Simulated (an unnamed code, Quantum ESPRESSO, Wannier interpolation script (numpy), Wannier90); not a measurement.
# 2H CrTe2 monolayer: intrinsic Hall effects, part 2 of 3

Aim: the intrinsic anomalous Hall and Nernst conductivities of 2H CrTe2 monolayer, and how far they are converged.

Quantum ESPRESSO and Wannier90; PBE, plane waves, spinors with spin–orbit coupling; Wannier interpolation.

So far. Step 4 (SCF on spinors): The run ends ferromagnetic, in the typed pattern.

## Step 8: Wannier90

Level of this step: PBE plane-wave DFT on spinors with spin-orbit coupling, PseudoDojo norm-conserving fully relativistic potentials; Wannier functions (Wannier90).

The subspace is chosen for smoothness across the zone with the frozen states kept; with no localisation steps the functions are the projections of the trial orbitals on that subspace.

File w.win:

```
num_wann = 28
num_bands = 94
exclude_bands = 1-28
dis_win_max = 19.76
dis_froz_max = 4.36
dis_num_iter = 100
dis_conv_tol = 1e-7
dis_mix_ratio = 0.8
num_iter = 0
conv_tol = 1e-6
conv_window = 4
num_print_cycles = 50
guiding_centres = true
spinors = true
spn_formatted = true
write_u_matrices = true
begin projections
f=0.000000,-0.000000,0.500000:s;d
f=0.333333,0.666667,0.601997:s;p
f=0.333333,0.666667,0.398003:s;p
end projections
begin unit_cell_cart
ang
 3.65856623 -0.00000000 -0.00000000
 -1.82928311 3.16841129 -0.00000000
 -0.00000000 -0.00000000 16.59000000
end unit_cell_cart
begin atoms_frac
Cr 0.00000000 -0.00000000 0.50000000
Te 0.33333333 0.66666667 0.60199691
Te 0.33333333 0.66666667 0.39800309
end atoms_frac
mp_grid = 4 4 1
begin kpoints
 0.0000000000 0.0000000000 0.0000000000
 0.0000000000 0.2500000000 0.0000000000
 0.0000000000 0.5000000000 0.0000000000
 ... (the rest of the uniform mesh)
end kpoints
```

Started as:

```sh
> OMP_NUM_THREADS=1 mpirun -n 4 wannier90.x w > wannier90.out
```

Log:

```text
[excerpt: banners, tables of k-points and intermediate centres left out]
                                    SYSTEM
                                    ------
                              Lattice Vectors (Ang)
                    a_1     3.658566  -0.000000  -0.000000
                    a_2    -1.829283   3.168411  -0.000000
                    a_3    -0.000000  -0.000000  16.590000
                   Unit Cell Volume:     192.30867  (Ang^3)
                        Reciprocal-Space Vectors (Ang^-1)
                    b_1     1.717390   0.991536   0.000000
                    b_2     0.000000   1.983071   0.000000
                    b_3     0.000000   0.000000   0.378733
 *----------------------------------------------------------------------------*
 |   Site       Fractional Coordinate          Cartesian Coordinate (Ang)     |
 +----------------------------------------------------------------------------+
 | cr   1   0.00000   0.00000   0.50000   |    0.00000  -0.00000   8.29500    |
 | te   1   0.33333   0.66667   0.60200   |   -0.00000   2.11227   9.98713    |
 | te   2   0.33333   0.66667   0.39800   |   -0.00000   2.11227   6.60287    |
 *----------------------------------------------------------------------------*
                                ------------
[... cut ...]
  WF centre and spread   10  ( -0.001614, -0.058238,  8.294999 )     1.21184092
  WF centre and spread   11  ( -0.000153,  0.036658,  8.295000 )     0.82641090
  WF centre and spread   12  ( -0.004122,  0.061754,  8.294999 )     1.21919286
  WF centre and spread   13  ( -0.000235,  2.112409,  9.964932 )     1.49269934
  WF centre and spread   14  ( -0.001933,  2.113373,  9.964877 )     1.49901266
  WF centre and spread   15  ( -0.002651,  2.113792, 10.009614 )     2.56289947
  WF centre and spread   16  ( -0.019833,  2.123498, 10.033281 )     2.49989788
  WF centre and spread   17  ( -0.001948,  2.128516,  9.927176 )     2.33254354
  WF centre and spread   18  ( -0.012270,  2.121331,  9.956952 )     2.28524874
  WF centre and spread   19  ( -0.000779,  2.096457,  9.930732 )     2.32532150
  WF centre and spread   20  ( -0.005069,  2.112616,  9.981357 )     2.23611218
  WF centre and spread   21  ( -0.000235,  2.112409,  6.625068 )     1.49270291
  WF centre and spread   22  ( -0.001932,  2.113372,  6.625124 )     1.49902780
  WF centre and spread   23  ( -0.002650,  2.113795,  6.580392 )     2.56292013
  WF centre and spread   24  ( -0.019831,  2.123491,  6.556719 )     2.49991527
  WF centre and spread   25  ( -0.001951,  2.128515,  6.662826 )     2.33254652
  WF centre and spread   26  ( -0.012266,  2.121345,  6.633068 )     2.28529128
  WF centre and spread   27  ( -0.000777,  2.096454,  6.659272 )     2.32533047
  WF centre and spread   28  ( -0.005070,  2.112604,  6.608663 )     2.23615387
  Sum of centres and spreads ( -0.392668, 34.016910,232.260166 )    49.01594698
         Spreads (Ang^2)       Omega I      =    35.231113086
        ================       Omega D      =     0.082635616
                               Omega OD     =    13.702198425
    Final Spread (Ang^2)       Omega Total  =    49.015947127
 Writing checkpoint file w.chk... done
 *---------------------------------------------------------------------------*
 |                               PLOTTING                                    |
 *---------------------------------------------------------------------------*
 *===========================================================================*
 *===========================================================================*
 All done: wannier90 exiting
```

Wannier90's subspace iteration was stopped at its cap, which is common practice; the check of the interpolation is the first test of the model.

Numbers from this step:

```
gauge-invariant spread : 35.23 Å²
diagonal spread        : 0.08264 Å²
off-diagonal spread    : 13.70 Å²
total spread           : 49.02 Å²
```

## Step 9: Check of the interpolation

Before any sum the model is held against the path.

File w.win:

```
(the same file with)
geninterp = true
```

Started as:

```sh
> OMP_NUM_THREADS=1 postw90.x w > geninterp.out
```

Log:

```text
[excerpt: banners, tables of k-points and intermediate centres left out]
                                    SYSTEM
                                    ------
                              Lattice Vectors (Ang)
                    a_1     3.658566  -0.000000  -0.000000
                    a_2    -1.829283   3.168411  -0.000000
                    a_3    -0.000000  -0.000000  16.590000
                   Unit Cell Volume:     192.30867  (Ang^3)
                        Reciprocal-Space Vectors (Ang^-1)
                    b_1     1.717390   0.991536   0.000000
                    b_2     0.000000   1.983071   0.000000
                    b_3     0.000000   0.000000   0.378733
 *----------------------------------------------------------------------------*
 |   Site       Fractional Coordinate          Cartesian Coordinate (Ang)     |
 +----------------------------------------------------------------------------+
 | cr   1   0.00000   0.00000   0.50000   |    0.00000  -0.00000   8.29500    |
 | te   1   0.33333   0.66667   0.60200   |   -0.00000   2.11227   9.98713    |
 | te   2   0.33333   0.66667   0.39800   |   -0.00000   2.11227   6.60287    |
 *----------------------------------------------------------------------------*
 *-------------------------------- POSTW90 -----------------------------------*
 |  Number of Wannier Functions               :                28             |
 |  Number of electrons per state             :                 1             |
 |  Scissor shift applied to conduction bands :             0.000             |
 |  Number of valence bands                   :       not defined             |
 |  Fermi energy (eV)                         :             0.000             |
 |  Output verbosity (1=low, 5=high)          :                 1             |
[... cut ...]
 *----------------------------------------------------------------------------*
 *----------------------------------------------------------------------------*
 *------------------------Generic Band Interpolation--------------------------*
 |  Compute Properties at given k-points      :                 T             |
 |  Calculate band gradients                  :                 F             |
 |  Write data into a single file             :                 T             |
 *----------------------------------------------------------------------------*
 *---------------------------------- K-MESH ----------------------------------*
 +----------------------------------------------------------------------------+
 |                    Distance to Nearest-Neighbour Shells                    |
 |                    ------------------------------------                    |
 |          Shell             Distance (Ang^-1)          Multiplicity         |
 |          -----             -----------------          ------------         |
 +----------------------------------------------------------------------------+
 | The b-vectors are chosen automatically                                     |
 | The following shells are used:                       1,  2                 |
 +----------------------------------------------------------------------------+
 |                        Shell   # Nearest-Neighbours                        |
 |                        -----   --------------------                        |
 |                          1               2                                 |
 |                          2               6                                 |
 +----------------------------------------------------------------------------+
 | Completeness relation is fully satisfied [Eq. (B1), PRB 56, 12847 (1997)]  |
 +----------------------------------------------------------------------------+
 |                  b_k Vectors (Ang^-1) and Weights (Ang^2)                  |
 |                  ----------------------------------------                  |
 |            No.         b_k(x)      b_k(y)      b_k(z)        w_b           |
 |            ---        --------------------------------     --------        |
 +----------------------------------------------------------------------------+
 |                           b_k Directions (Ang^-1)                          |
 |                           -----------------------                          |
 |            No.           x           y           z                         |
 |            ---        --------------------------------                     |
 +----------------------------------------------------------------------------+
 Reading restart information from file w.chk :
 written on   at 21:08:45 ... done
 *---------------------------------------------------------------------------*
 |                      Generic Band Interpolation routines                  |
 *---------------------------------------------------------------------------*
 |                                All done.                                  |
 *---------------------------------------------------------------------------*
 *===========================================================================*
 *===========================================================================*
 All done: postw90 exiting
```

Hardware: 1 MPI rank.

Wannier model against the run's bands. Electronic bands along the path, in eV, zero at the Fermi level; # counts the bands kept:

| point | #11 | #12 | #13 | #14 | #15 | #16 | #17 | #18 |
| --- | --- | --- | --- | --- | --- | --- | --- | --- |
| Γ | -0.50 | -0.24 | 0.05 | 1.42 | 1.94 | 2.11 | 2.44 | 2.53 |
| halfway | -0.97 | -0.79 | -0.57 | 0.12 | 0.95 | 0.99 | 1.06 | 2.15 |
| M | -1.24 | -0.78 | -0.75 | -0.47 | -0.15 | 0.58 | 2.00 | 2.11 |
| halfway | -1.30 | -1.20 | -0.81 | -0.65 | -0.05 | 0.97 | 1.41 | 2.14 |
| K | -1.41 | -1.02 | -0.95 | -0.71 | 0.14 | 0.76 | 1.31 | 2.06 |
| halfway | -1.29 | -0.80 | -0.65 | 0.01 | 0.49 | 0.98 | 1.04 | 2.04 |
| Γ | -0.50 | -0.24 | 0.05 | 1.42 | 1.94 | 2.11 | 2.44 | 2.53 |

The same for DFT:

| point | #11 | #12 | #13 | #14 | #15 | #16 | #17 | #18 |
| --- | --- | --- | --- | --- | --- | --- | --- | --- |
| Γ | -0.50 | -0.24 | 0.05 | 1.42 | 1.94 | 2.11 | 2.44 | 2.53 |
| M | -1.24 | -0.78 | -0.75 | -0.47 | -0.15 | 0.58 | 2.00 | 2.11 |
| K | -1.40 | -1.03 | -0.97 | -0.71 | 0.17 | 0.89 | 1.25 | 2.10 |
| Γ | -0.50 | -0.24 | 0.05 | 1.42 | 1.94 | 2.11 | 2.44 | 2.53 |

This step gave:

* miss along the path near the Fermi energy, r.m.s.: 0.0301 eV
* miss along the path near the Fermi energy, largest: 0.1748 eV

## Step 10: Hall conductivity by postw90

postw90 sums the same curvature point by point at zero temperature, here on a coarse mesh as a check of size and sign.

File w.win:

```
(the same file with)
berry = true
berry_task = ahc
berry_kmesh = 48 48 1
berry_curv_adpt_kmesh = 3
berry_curv_adpt_kmesh_thresh = 200
fermi_energy_min = 0.3575
fermi_energy_max = 2.3575
fermi_energy_step = 0.1
```

Started as:

```sh
> OMP_NUM_THREADS=1 mpirun -n 4 postw90.x w > ahc.out
```

Log:

```text
[excerpt: banners, tables of k-points and intermediate centres left out]
                                    SYSTEM
                                    ------
                              Lattice Vectors (Ang)
                    a_1     3.658566  -0.000000  -0.000000
                    a_2    -1.829283   3.168411  -0.000000
                    a_3    -0.000000  -0.000000  16.590000
                   Unit Cell Volume:     192.30867  (Ang^3)
                        Reciprocal-Space Vectors (Ang^-1)
                    b_1     1.717390   0.991536   0.000000
                    b_2     0.000000   1.983071   0.000000
                    b_3     0.000000   0.000000   0.378733
 *----------------------------------------------------------------------------*
 |   Site       Fractional Coordinate          Cartesian Coordinate (Ang)     |
 +----------------------------------------------------------------------------+
 | cr   1   0.00000   0.00000   0.50000   |    0.00000  -0.00000   8.29500    |
 | te   1   0.33333   0.66667   0.60200   |   -0.00000   2.11227   9.98713    |
 | te   2   0.33333   0.66667   0.39800   |   -0.00000   2.11227   6.60287    |
 *----------------------------------------------------------------------------*
 *-------------------------------- POSTW90 -----------------------------------*
 |  Number of Wannier Functions               :                28             |
 |  Number of electrons per state             :                 1             |
 |  Scissor shift applied to conduction bands :             0.000             |
 |  Number of valence bands                   :       not defined             |
 |  Fermi energy     :      21 steps from    0.357 to    2.357 eV             |
 |  Output verbosity (1=low, 5=high)          :                 1             |
[... cut ...]
 ==========     0.0399    -0.1455   -22.3967
 Fermi energy (ev):    1.3575
  Points triggering refinement:    0( 0.00%)
 AHC (S/cm)       x          y          z
 ==========     0.0049    -0.0130   -29.8339
 Fermi energy (ev):    1.4575
  Points triggering refinement:    0( 0.00%)
 AHC (S/cm)       x          y          z
 ==========     0.0002     0.0015    -7.8363
 Fermi energy (ev):    1.5575
  Points triggering refinement:    0( 0.00%)
 AHC (S/cm)       x          y          z
 ==========     0.0005     0.0005    -6.3773
 Fermi energy (ev):    1.6575
  Points triggering refinement:    0( 0.00%)
 AHC (S/cm)       x          y          z
 ==========     0.0004     0.0003    -6.6879
 Fermi energy (ev):    1.7575
  Points triggering refinement:    0( 0.00%)
 AHC (S/cm)       x          y          z
 ==========     0.0000     0.0007   -11.6512
 Fermi energy (ev):    1.8575
  Points triggering refinement:    0( 0.00%)
 AHC (S/cm)       x          y          z
 ==========    -0.0003     0.0014   -20.5577
 Fermi energy (ev):    1.9575
  Points triggering refinement:    0( 0.00%)
 AHC (S/cm)       x          y          z
 ==========    -0.0020     0.0058   -27.6676
 Fermi energy (ev):    2.0575
  Points triggering refinement:    0( 0.00%)
 AHC (S/cm)       x          y          z
 ==========    -0.0065     0.0124   -39.1034
 Fermi energy (ev):    2.1575
  Points triggering refinement:    0( 0.00%)
 AHC (S/cm)       x          y          z
 ==========    -0.0033     0.0138   -45.2511
 Fermi energy (ev):    2.2575
  Points triggering refinement:    0( 0.00%)
 AHC (S/cm)       x          y          z
 ==========     0.0004     0.0102   -48.7240
 Fermi energy (ev):    2.3575
  Points triggering refinement:   21( 0.91%)
 AHC (S/cm)       x          y          z
 ==========     0.0054     0.0025   572.5691
 *===========================================================================*
 *===========================================================================*
 All done: postw90 exiting
```

Hardware: 4 MPI ranks.

T = 0 K, mesh [48, 48, 1]. Table of anomalous Hall conductivity, xy by shift of the Fermi energy, zero at the Fermi energy typed for the model:

| shift of the Fermi energy (eV) | anomalous Hall conductivity, xy (e²/h) |
| --- | --- |
| -1.000 | -0.075 |
| -0.900 | -0.671 |
| -0.800 | 0.729 |
| -0.700 | 1.26 |
| -0.600 | 1.60 |
| -0.500 | 0.468 |
| -0.400 | 0.173 |
| -0.300 | 0.131 |
| -0.200 | 0.037 |
| -0.100 | -0.096 |
| 0.000 | -0.128 |
| 0.100 | -0.033 |
| 0.200 | -0.027 |
| 0.300 | -0.029 |
| 0.400 | -0.05 |
| 0.500 | -0.088 |
| 0.600 | -0.119 |
| 0.700 | -0.167 |
| 0.800 | -0.194 |
| 0.900 | -0.209 |
| 1.000 | 2.45 |

The scan is centred on the Fermi energy typed for the model. At zero temperature and on this coarse mesh it is a rough check: at zero shift it gives -0.128 against -0.151 from the script's dense sum.

[end of part 2 of 3]

[Logs and program files are shortened in this print: banners, set-up blocks, solver, clock and traceback lines can be left out without a mark of their own.]

[Logs are printed without paths, hosts, clocks, repeated set-up lines and the standing remarks that a program may print on its own settings, such as how far it seeks lower states.]

[Hosts, paths, dates, database ids (printed as entryN), source tags and the programs' standing remarks are cut or masked in the printed files.]

[Where a cell is said to come from a database of computed structures, the database is the Materials Project.]

[Lattice constants of own cells that a recipe calls measured were typed without a cited source.]

[This study's Quantum ESPRESSO runs used version 7.5.]
